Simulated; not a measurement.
## Phonons of SnO2 (Cassiterite, P4_2/mnm) against volume

Aim: how do the optical modes of SnO2 (Cassiterite, P4_2/mnm) move with volume?

Program: an electronic-structure code. Level of theory: DFT LDA, scalar-relativistic, plane waves, PAW; PAW set soft_1. Results are calculated unless marked as measured.

This is a report of a sequence of runs, with most program output left out.

### Step 1. Starting point

It takes space group P4_2/mnm (No. 136, tetragonal). Conventional cell: a = 4.738 Å, b = 4.738 Å, c = 3.187 Å, α = 90.00°, β = 90.00°, γ = 90.00°. Nearest to O lie 3 Sn at 2.05 to 2.06 Å. Sn has 6 O at 2.05 to 2.06 Å nearest. Farther neighbours and most contacts between anions are not listed.

Coordinates:

```cif
data_structure
_symmetry_space_group_name_H-M 'P4_2/mnm'
_symmetry_Int_Tables_number 136
_cell_length_a 4.7380
_cell_length_b 4.7380
_cell_length_c 3.1865
_cell_angle_alpha 90.000
_cell_angle_beta 90.000
_cell_angle_gamma 90.000
_cell_volume 71.53
loop_
_atom_site_label
_atom_site_type_symbol
_atom_site_symmetry_multiplicity
_atom_site_Wyckoff_symbol
_atom_site_fract_x
_atom_site_fract_y
_atom_site_fract_z
_atom_site_occupancy
O1 O 4 f 0.30710 0.30710 0.00000 1
Sn1 Sn 2 a 0.00000 0.00000 0.00000 1
```

### Step 2. Bringing the structure to rest

Harmonic phonons are second derivatives at a point where the forces vanish, and they are wanted at zero stress, so atoms and cell are relaxed first.

The input, input.yaml:

```yaml
crystal:
  lattice:
    - [4.738, 0.0, 0.0]
    - [0.0, 4.738, 0.0]
    - [0.0, 0.0, 3.1865]
  atoms:
    - { symbol: O, position: [0.3071, 0.3071, 0.0] }
    - { symbol: O, position: [0.1929, 0.8071, 0.5] }
    - { symbol: O, position: [0.6929, 0.6929, 0.0] }
    - { symbol: O, position: [0.8071, 0.1929, 0.5] }
    - { symbol: Sn, position: [0.0, 0.0, 0.0] }
    - { symbol: Sn, position: [0.5, 0.5, 0.5] }
kpoints:
  mp_grid: { grid: [6, 6, 8] }
hamiltonian:
  xc: lda
  pseudopotentials: { kind: paw, paw: { folder: soft_1 }, xc_functional: pbe }
scf:
  occupations: { method: gaussian, width: 0.02 }
output:
  forces: true
  stress: true
  eigenvalues: true
  write_density: true
  write_potential: true
  elf: true
  volumetric_format: npy
relax:
  adjacent_minimum: "off"
  f_tol: 0.005
  max_steps: 80
  cell: { stress_tol: 0.05 }
```

The run is started by

```sh
$ dft run input.yaml --threads 8 --pin off --max-ram 16384MiB --backend cpu --events-out ev --progress --plain --runs-dir out
```

The job ended after 5.5 s (8 threads of Arm Neoverse V2, shared host; peak memory 0.48 GiB).

Relaxation path:

| step | energy less that of the first step (eV) | largest force component (eV/Å) | pressure (GPa) | volume (Å³) |
| --- | --- | --- | --- | --- |
| 1 | 0.0000 | 0.1038 | -1.04 | 71.53 |
| 2 | -0.0047 | 0.0385 | -0.04 | 71.15 |
| 3 | -0.0059 | 0.0093 | 0.14 | 71.03 |
| 4 | -0.0058 | 0.0032 | -0.03 | 71.07 |
| 5* | -0.0042 | 0.0031 | -0.07 | 71.07 |
| 6 | -0.0043 | 0.0000 | 0.00 | 71.05 |
| 7* | -0.0042 | 0.0000 | 0.00 | 71.05 |

Relaxation steps marked * repeat the geometry before them on a plane-wave basis chosen anew for their cell, so energy and pressure can jump there.

Forces are held to the 16 operations that the run works with; a distortion that breaks them can't arise in this run.

| conventional cell, symmetrised | before | after | change |
| --- | --- | --- | --- |
| a (Å) | 4.738 | 4.720 | -0.4 % |
| b (Å) | 4.738 | 4.720 | -0.4 % |
| c (Å) | 3.187 | 3.189 | +0.1 % |
| volume (Å³/atom) | 11.92 | 11.84 | -0.7 % |

Final coordinates:

```xyz
6
Lattice="4.7202 0.0000 0.0000 0.0000 4.7202 0.0000 0.0000 0.0000 3.1888" Properties=species:S:1:pos:R:3 pbc="T T T"
O     1.4447    1.4447    0.0000
O     0.9154    3.8048    1.5944
O     3.2755    3.2755    0.0000
O     3.8048    0.9154    1.5944
Sn    0.0000    0.0000    0.0000
Sn    2.3601    2.3601    1.5944
```

This step gave:

- pressure: -0.001713 GPa
- gap on the k-mesh: 1.184 eV
- volume per atom: 11.84 Å³

Valence density in the ab plane at fractional z = 0.000, with atoms of O and Sn within 0.2 Å of it. It is the smooth field of the valence electrons, not physical close to the nuclei.

Ten even steps from '_' (0 e/Å³) to '@' (12 e/Å³), each cell a mean:
```
##==..__________________::**
::..______________________::
________________..::::..____
________________::++++::____
________________..====..____
__________________....______
____________________________
______..--::________________
____..==**==..______________
______--++--..______________
..____......________________
++--____________________..==
@@++..__________________--%%
```
Columns run along a (4.7 Å), rows up along b (4.7 Å). Atoms in or near the plane, at fractional coordinates: O at (0.31, 0.31), O at (0.69, 0.69), Sn at (0.00, 0.00).

Electrostatic potential energy in the ab plane at fractional z = 0.000, with atoms of O and Sn within 0.2 Å of it. With pseudopotentials it is smooth inside the atoms' cores, unlike the true potential.

Ten even steps from '_' (-29 eV) to '@' (16 eV), each cell a mean:
```
@@++::**%%@@@@@@@@@@%%==--##
--::==%%@@@@@@@@@@%%##**--::
++**##%%@@@@@@@@++::..==##++
%%%%@@@@@@@@@@%%::____::##%%
@@@@@@@@@@@@@@%%--____==%%@@
@@@@@@@@@@@@%%%%##++++%%@@@@
@@@@@@@@%%%%%%%%%%@@@@@@@@@@
@@@@%%--..::##%%@@@@@@@@@@@@
@@@@**______++@@@@@@@@@@@@@@
####**..__..**@@@@@@@@%%%%##
--==**++==**@@@@@@@@@@##++--
**----##%%@@@@@@@@@@%%++::++
@@##::**%%@@@@@@@@@@%%==--@@
```
Columns run along a (4.7 Å; values clipped at the 3rd and 97th percentile), rows up along b (4.7 Å). Atoms in or near the plane, at fractional coordinates: O at (0.31, 0.31), O at (0.69, 0.69), Sn at (0.00, 0.00).

ELF in the ab plane at fractional z = 0.000, with atoms of O and Sn within 0.2 Å of it. It is the smooth field of the valence electrons, not physical close to the nuclei.

Values, 13 rows by 14 columns, each cell a mean:
```
0.01 0.05 0.18 0.15 0.07 0.03 0.02 0.10 0.26 0.34 0.26 0.20 0.12 0.02
0.12 0.17 0.19 0.12 0.05 0.03 0.08 0.43 0.69 0.75 0.69 0.42 0.22 0.14
0.17 0.16 0.12 0.08 0.04 0.04 0.20 0.68 0.83 0.78 0.75 0.74 0.44 0.20
0.10 0.08 0.06 0.04 0.03 0.05 0.25 0.71 0.78 0.51 0.49 0.79 0.68 0.28
0.05 0.03 0.03 0.04 0.04 0.06 0.16 0.56 0.74 0.62 0.66 0.83 0.71 0.32
0.03 0.04 0.12 0.24 0.26 0.16 0.09 0.26 0.58 0.75 0.81 0.78 0.57 0.19
0.03 0.21 0.53 0.72 0.71 0.56 0.28 0.10 0.20 0.41 0.51 0.41 0.20 0.04
0.10 0.45 0.77 0.83 0.75 0.74 0.63 0.25 0.08 0.08 0.09 0.06 0.03 0.02
0.14 0.49 0.80 0.72 0.40 0.62 0.78 0.47 0.12 0.03 0.03 0.03 0.04 0.06
0.16 0.35 0.70 0.75 0.59 0.75 0.82 0.52 0.12 0.03 0.04 0.07 0.11 0.13
0.17 0.21 0.40 0.71 0.80 0.82 0.74 0.36 0.07 0.03 0.07 0.13 0.18 0.19
0.04 0.10 0.20 0.33 0.53 0.55 0.40 0.12 0.03 0.04 0.09 0.18 0.17 0.06
0.00 0.03 0.16 0.17 0.15 0.12 0.06 0.02 0.03 0.06 0.11 0.19 0.10 0.01
```
Columns run along a (4.7 Å), rows up along b (4.7 Å). Atoms in or near the plane, at fractional coordinates: O at (0.31, 0.31), O at (0.69, 0.69), Sn at (0.00, 0.00).

In this step the volume went from 11.92 to 11.84 Å³/atom.

### Step 3. Tight relaxation

A first tight relaxation and response on 8×8×8 k points, not shown, drew a warning on the mesh, so the tight relaxation is repeated on 12×12×12 points.

The input, input.yaml:

```yaml
crystal:
  lattice:
    - [4.7201877157, 0.0, 0.0]
    - [0.0, 4.7201877157, 0.0]
    - [0.0, 0.0, 3.1887662489]
  atoms:
    - { symbol: O, position: [0.3060749334, 0.3060749334, 0.0] }
    - { symbol: O, position: [0.1939250666, 0.8060749334, 0.5] }
    - { symbol: O, position: [0.6939250666, 0.6939250666, 0.0] }
    - { symbol: O, position: [0.8060749334, 0.1939250666, 0.5] }
    - { symbol: Sn, position: [0.0, 0.0, 0.0] }
    - { symbol: Sn, position: [0.5, 0.5, 0.5] }
kpoints:
  mp_grid: { grid: [12, 12, 12] }
hamiltonian:
  xc: lda
  pseudopotentials: { kind: paw, paw: { folder: soft_1 }, xc_functional: pbe }
scf:
  occupations: { method: fixed }
output:
  forces: true
  stress: true
  eigenvalues: true
relax:
  adjacent_minimum: "off"
  f_tol: 0.001
  max_steps: 60
  cell: { stress_tol: 0.01 }
```

Run time: 6.4 s. Hardware: 8 threads; peak memory 0.65 GiB.

Little changed from the start: no atom moved by 0.005 Å and no cell edge by 0.1 %.

This step gave:

- pressure: 1.23e-5 GPa

The largest force component left is 0.037 meV/Å and the pressure is 0.000 GPa, within the tolerances set. The cell now holds 11.84 Å³/atom.

### Step 4. Modes at rest

The modes at rest are the reference of the series, and the response to a field gives the dielectric tensor and the Born charges.

input.yaml: that of step 3 with these lines changed.

```diff
@@ -20,9 +20,7 @@
 output:
-  forces: true
-  stress: true
   eigenvalues: true
-relax:
-  adjacent_minimum: "off"
-  f_tol: 0.001
-  max_steps: 60
-  cell: { stress_tol: 0.01 }
+phonons:
+  method: dfpt
+  dielectric: true
+  rigid_motions: translations
+  raman: true
```

The job ended after 7.1 min (8 threads; peak memory 7.5 GiB).

Numbers from this step:

| Item | Value |
| --- | --- |
| sum-rule residual before enforcement | 1.61e-4 eV/Å² |
| miss of the charge sum rule | 0.009637 e |
| estimated error of the dielectric tensor | 0.01870 |
| estimated error of the Born charges | 0.01856 e |
| point group | 4/mmm |
| highest optical mode at the zone centre (no LO-TO term) | 754.5 cm⁻¹ |
| lowest optical zone-centre mode | 104.0 cm⁻¹ |
| mean high-frequency dielectric constant | 4.538 |
| largest Born charge (third of the trace) | 4.256 e |
| mean static dielectric constant | 12.04 |
| top of the zone-centre spectrum with the field | 754.5 cm⁻¹ |

Without the LO-TO term. Patterns of degenerate modes are one choice out of their space. The modes at Γ (shares of kinetic energy by element, %):

```csv
mode,frequency (cm⁻¹),symmetry,O %,Sn %
1,0.0,acoustic,21,79
2,0.0,acoustic,21,79
3,0.0,acoustic,21,79
4,104.0,B1g,100,0
5,146.3,B1u,8,92
6,224.1,Eu,79,21
7,224.1,Eu,79,21
8,280.2,Eu,8,92
9,280.2,Eu,8,92
10,348.9,A2g,100,0
11,459.1,A2u,79,21
12,465.7,Eg,100,0
13,465.7,Eg,100,0
14,558.2,B1u,92,8
15,595.4,Eu,92,8
16,595.4,Eu,92,8
17,625.6,A1g,100,0
18,754.5,B2g,100,0
```

Displacements in mode 4 (104.0 cm⁻¹), the largest set to 1:
```
O1  -1.00  1.00  0.00
O2   1.00  1.00  0.00
O3   1.00 -1.00  0.00
O4  -1.00 -1.00  0.00
Sn5  0.00  0.00  0.00
Sn6  0.00  0.00  0.00
```

Displacements in mode 11 (459.1 cm⁻¹), the largest set to 1:
```
O1   0.00  0.00  1.00
O2   0.00  0.00  1.00
O3   0.00  0.00  1.00
O4   0.00  0.00  1.00
Sn5  0.00  0.00 -0.27
Sn6  0.00  0.00 -0.27
```

Optical modes at the zone centre, without and with the macroscopic field of the longitudinal modes; each column is sorted by frequency, so a row need not hold one and the same mode. Modes with and without the field, by row:

| rank among optical modes | no field (cm⁻¹) | q along (1, 0, 0) (cm⁻¹) | q along (0, 0, 1) (cm⁻¹) |
| --- | --- | --- | --- |
| 1 | 104 | 104 | 104 |
| 2 | 146.3 | 146.3 | 146.3 |
| 3 | 224.1 | 224.1 | 224.1 |
| 4 | 224.1 | 264.3 | 224.1 |
| 5 | 280.2 | 280.2 | 280.2 |
| 6 | 280.2 | 331.4 | 280.2 |
| 7 | 348.9 | 348.9 | 348.9 |
| 8 | 459.1 | 459.1 | 465.7 |
| 9 | 465.7 | 465.7 | 465.7 |
| 10 | 465.7 | 465.7 | 558.2 |
| 11 | 558.2 | 558.2 | 595.4 |
| 12 | 595.4 | 595.4 | 595.4 |
| 13 | 595.4 | 625.6 | 625.6 |
| 14 | 625.6 | 731.9 | 669 |
| 15 | 754.5 | 754.5 | 754.5 |

Born charge (rows field, columns displacement) (e), principal values of the symmetric part by kind of site:

```
atom  atoms with these values    low  middle   high   mean
  O1                        4  -2.79   -2.27  -1.33  -2.13
 Sn5                        2   3.67    4.53   4.57   4.26
```

In full for O1:

```
-2.06 -0.73  0.00
-0.73 -2.06  0.00
 0.00  0.00 -2.27
```

High-frequency dielectric tensor:

```
4.43 0.00 0.00
0.00 4.43 0.00
0.00 0.00 4.76
```

Static dielectric tensor (ions relaxed, fixed cell):

```
13.01  0.00  0.00
 0.00 13.01  0.00
 0.00  0.00 10.12
```

Transverse modes. Lines of the infrared spectrum (strongest = 100):

```csv
position (cm⁻¹),label,relative intensity
104,B1g,0.0
146,B1u,0.0
224,Eu,44
280,Eu,11
349,A2g,0.0
459,A2u,85
466,Eg,0.0
558,B1u,0.0
595,Eu,100
626,A1g,0.0
754,B2g,0.0
```

Activity x (w_L - w)^4 (n + 1)/w, 532 nm, 300 K; the tensors are static ones, while 532 nm light lies above the computed direct gap, where resonance would change the heights; modes without the macroscopic field alone. Raman lines, with heights relative to the strongest:

| position (cm⁻¹) | label | relative intensity |
| --- | --- | --- |
| 104 | B1g | 0.7 |
| 146 | B1u | 0.0 |
| 224 | Eu | 0.0 |
| 280 | Eu | 0.0 |
| 349 | A2g | 0.0 |
| 459 | A2u | 0.0 |
| 466 | Eg | 8.2 |
| 558 | B1u | 0.0 |
| 595 | Eu | 0.0 |
| 626 | A1g | 100 |
| 754 | B2g | 22 |

Before it was imposed, the acoustic sum rule was missed by 1.6e-4 eV/Å² and the charge sum rule by 0.0096 e. Small misses are needed for a sound result but don't prove that mesh and cutoff are converged. The lowest optical mode is real, 104 cm⁻¹.

### Step 5. Relaxation of a member: 1.06 times the volume at rest

The cell is set to 1.06 times the volume at rest, and shape and atoms relax at that volume.

The input, input.yaml:

```yaml
crystal:
  lattice:
    - [4.8286495771, 0.0, 0.0]
    - [0.0, 4.8286495771, 0.0]
    - [0.0, 0.0, 3.2299493521]
  atoms:
    - { symbol: O, position: [0.306877035, 0.306877035, 0.0] }
    - { symbol: O, position: [0.193122965, 0.806877035, 0.5] }
    - { symbol: O, position: [0.693122965, 0.693122965, 0.0] }
    - { symbol: O, position: [0.806877035, 0.193122965, 0.5] }
    - { symbol: Sn, position: [0.0, 0.0, 0.0] }
    - { symbol: Sn, position: [0.5, 0.5, 0.5] }
kpoints:
  mp_grid: { grid: [12, 12, 12] }
hamiltonian:
  xc: lda
  pseudopotentials: { kind: paw, paw: { folder: soft_1 }, xc_functional: pbe }
scf:
  occupations: { method: gaussian, width: 0.02 }
output:
  forces: true
  stress: true
  eigenvalues: true
relax:
  adjacent_minimum: "off"
  f_tol: 0.001
  max_steps: 60
  cell: { stress_tol: 0.01, fix: [volume] }
```

Elapsed: 21 s, on 8 threads; peak memory 0.69 GiB; 2.7 min of CPU time.

Step by step:

```
step  energy less that of the first step (eV)  largest force component (eV/Å)  pressure (GPa)  volume (Å³)
   1                                   0.0000                          0.0505          -10.45        75.31
   2                                  -0.0009                          0.0407          -10.30        75.31
   3                                  -0.0013                          0.0164          -10.10        75.31
   4                                  -0.0014                          0.0003          -10.13        75.31
   5                                  -0.0014                          0.0001          -10.13        75.31
  6*                                  -0.0015                          0.0000          -10.13        75.31
   7                                  -0.0015                          0.0000          -10.11        75.31
  8*                                  -0.0015                          0.0000          -10.11        75.31
```

Relaxation steps marked * repeat the geometry before them on a plane-wave basis chosen anew for their cell, so energy and pressure can jump there.

Forces are held to the 16 operations that the run works with; a distortion that breaks them can't arise in this run.

```csv
"conventional cell, symmetrised",before,after,change
a (Å),4.829,4.837,+0.2 %
b (Å),4.829,4.837,+0.2 %
c (Å),3.230,3.218,-0.4 %
volume (Å³/atom),12.55,12.55,+0.0 %
```

This step gave:

```yaml
pressure: -10.11 GPa
gap_on_the_k_mesh: 0.6100 eV
volume_per_atom: 12.55 Å³
```

The largest force component left is 0.0055 meV/Å, at a pressure of -10.11 GPa.

### Step 6. Zone-centre modes of the member: 1.06 times the volume at rest

The zone-centre modes follow for 1.06 times the volume at rest, with the response to a field.

The input, input.yaml:

```yaml
crystal:
  lattice:
    - [4.8373761256, 0.0, 0.0]
    - [0.0, 4.8373761256, 0.0]
    - [0.0, 0.0, 3.2183063105]
  atoms:
    - { symbol: O, position: [0.3074073476, 0.3074073476, 0.0] }
    - { symbol: O, position: [0.1925926524, 0.8074073476, 0.5] }
    - { symbol: O, position: [0.6925926524, 0.6925926524, 0.0] }
    - { symbol: O, position: [0.8074073476, 0.1925926524, 0.5] }
    - { symbol: Sn, position: [0.0, 0.0, 0.0] }
    - { symbol: Sn, position: [0.5, 0.5, 0.5] }
kpoints:
  mp_grid: { grid: [12, 12, 12] }
hamiltonian:
  xc: lda
  pseudopotentials: { kind: paw, paw: { folder: soft_1 }, xc_functional: pbe }
scf:
  occupations: { method: fixed }
output:
  eigenvalues: true
phonons:
  method: dfpt
  dielectric: true
  rigid_motions: translations
```

The job ended after 3.6 min (8 threads; peak memory 7.7 GiB).

This step gave:

```yaml
sum_rule_residual_before_enforcement: 1.91e-4 eV/Å²
miss_of_the_charge_sum_rule: 0.01149 e
estimated_error_of_the_dielectric_tensor: 0.02552
estimated_error_of_the_born_charges: 0.02371 e
highest_optical_mode_at_the_zone_centre_no_lo_to_term: 683.4 cm⁻¹
lowest_optical_zone_centre_mode: 139.2 cm⁻¹
mean_high_frequency_dielectric_constant: 4.933
largest_born_charge_third_of_the_trace: 4.280 e
mean_static_dielectric_constant: 13.11
top_of_the_zone_centre_spectrum_with_the_field: 683.4 cm⁻¹
```

Without the LO-TO term. Patterns of degenerate modes are one choice out of their space. Modes at Γ, with each element's share of the kinetic energy:

| mode | frequency (cm⁻¹) | symmetry | O % | Sn % |
| --- | --- | --- | --- | --- |
| 1 | 0.0 | acoustic | 21 | 79 |
| 2 | 0.0 | acoustic | 21 | 79 |
| 3 | 0.0 | acoustic | 21 | 79 |
| 4 | 139.2 | B1g | 100 | 0 |
| 5 | 143.3 | B1u | 7 | 93 |
| 6 | 229.7 | Eu | 74 | 26 |
| 7 | 229.7 | Eu | 74 | 26 |
| 8 | 249.7 | Eu | 13 | 87 |
| 9 | 249.7 | Eu | 13 | 87 |
| 10 | 336.3 | A2g | 100 | 0 |
| 11 | 424.4 | A2u | 79 | 21 |
| 12 | 428.1 | Eg | 100 | 0 |
| 13 | 428.1 | Eg | 100 | 0 |
| 14 | 514.0 | B1u | 93 | 7 |
| 15 | 522.2 | Eu | 92 | 8 |
| 16 | 522.2 | Eu | 92 | 8 |
| 17 | 564.6 | A1g | 100 | 0 |
| 18 | 683.4 | B2g | 100 | 0 |

Displacements in mode 4 (139.2 cm⁻¹), the largest set to 1:
```
O1  -1.00  1.00  0.00
O2   1.00  1.00  0.00
O3   1.00 -1.00  0.00
O4  -1.00 -1.00  0.00
Sn5  0.00  0.00  0.00
Sn6  0.00  0.00  0.00
```

Displacements in mode 18 (683.4 cm⁻¹), the largest set to 1:
```
O1  -1.00 -1.00  0.00
O2  -1.00  1.00  0.00
O3   1.00  1.00  0.00
O4   1.00 -1.00  0.00
Sn5  0.00  0.00  0.00
Sn6  0.00  0.00  0.00
```

Transverse modes. Infrared lines, with heights relative to the strongest:

```csv
position (cm⁻¹),label,relative intensity
139,B1g,0.0
143,B1u,0.0
230,Eu,41
250,Eu,26
336,A2g,0.0
424,A2u,90
428,Eg,0.0
514,B1u,0.0
522,Eu,100
565,A1g,0.0
683,B2g,0.0
```

Without the LO-TO term the lowest optical mode is real, 139 cm⁻¹, and the highest lies at 683.4 cm⁻¹.

The log warns of the k mesh: “the force constants stand on the 12×12×12 k-mesh, whose period is 13.90 times the interband length at k = (0.0000, 0.0000, 0.0000), direct gap 0.610 eV, under 14: take them and everything formed from them as unconverged”. So the frequencies of this run count as unconverged too.

### Step 7. A member of the series: 0.9 times the volume at rest

The cell is set to 0.9 times the volume at rest, and shape and atoms relax at that volume.

The input, input.yaml:

```yaml
crystal:
  lattice:
    - [4.5293499187, 0.0, 0.0]
    - [0.0, 4.5293499187, 0.0]
    - [0.0, 0.0, 3.1168219031]
  atoms:
    - { symbol: O, position: [0.3053268758, 0.3053268758, 0.0] }
    - { symbol: O, position: [0.1946731242, 0.8053268758, 0.5] }
    - { symbol: O, position: [0.6946731242, 0.6946731242, 0.0] }
    - { symbol: O, position: [0.8053268758, 0.1946731242, 0.5] }
    - { symbol: Sn, position: [0.0, 0.0, 0.0] }
    - { symbol: Sn, position: [0.5, 0.5, 0.5] }
kpoints:
  mp_grid: { grid: [12, 12, 12] }
hamiltonian:
  xc: lda
  pseudopotentials: { kind: paw, paw: { folder: soft_1 }, xc_functional: pbe }
scf:
  occupations: { method: gaussian, width: 0.02 }
output:
  forces: true
  stress: true
  eigenvalues: true
relax:
  adjacent_minimum: "off"
  f_tol: 0.001
  max_steps: 60
  cell: { stress_tol: 0.01, fix: [volume] }
```

Elapsed: 12 s, on 8 threads; peak memory 0.63 GiB.

Relaxation path:

| step | energy less that of the first step (eV) | largest force component (eV/Å) | pressure (GPa) | volume (Å³) |
| --- | --- | --- | --- | --- |
| 1 | 0.0000 | 0.0393 | 28.11 | 63.94 |
| 2 | -0.0008 | 0.0323 | 27.96 | 63.94 |
| 3 | -0.0010 | 0.0080 | 27.89 | 63.94 |
| 4 | -0.0010 | 0.0000 | 27.89 | 63.94 |
| 5* | -0.0009 | 0.0000 | 27.89 | 63.94 |

Relaxation steps marked * repeat the geometry before them on a plane-wave basis chosen anew for their cell, so energy and pressure can jump there.

Forces are held to the 16 operations that the run works with; a distortion that breaks them can't arise in this run.

| conventional cell, symmetrised | before | after | change |
| --- | --- | --- | --- |
| a (Å) | 4.529 | 4.522 | -0.2 % |
| b (Å) | 4.529 | 4.522 | -0.2 % |
| c (Å) | 3.117 | 3.127 | +0.3 % |
| volume (Å³/atom) | 10.66 | 10.66 | -0.0 % |

The relaxed structure:

```xyz
6
Lattice="4.5222 0.0000 0.0000 0.0000 4.5222 0.0000 0.0000 0.0000 3.1267" Properties=species:S:1:pos:R:3 pbc="T T T"
O     1.3806    1.3806    0.0000
O     0.8805    3.6417    1.5633
O     3.1416    3.1416    0.0000
O     3.6417    0.8805    1.5633
Sn    0.0000    0.0000    0.0000
Sn    2.2611    2.2611    1.5633
```

This step gave:

| Property | Result |
| --- | --- |
| pressure | 27.89 GPa |
| gap on the k-mesh | 2.439 eV |
| volume per atom | 10.66 Å³ |

The largest force component left is 6.3e-4 meV/Å, at a pressure of 27.89 GPa.

[end of part 1 of 2]

[Logs are printed without paths, hosts, clocks, repeated set-up lines and the standing remarks that a program may print on its own settings, such as how far it seeks lower states.]

[Hosts, paths, dates, database ids (printed as entryN), source tags and the programs' standing remarks are cut or masked in the printed files.]
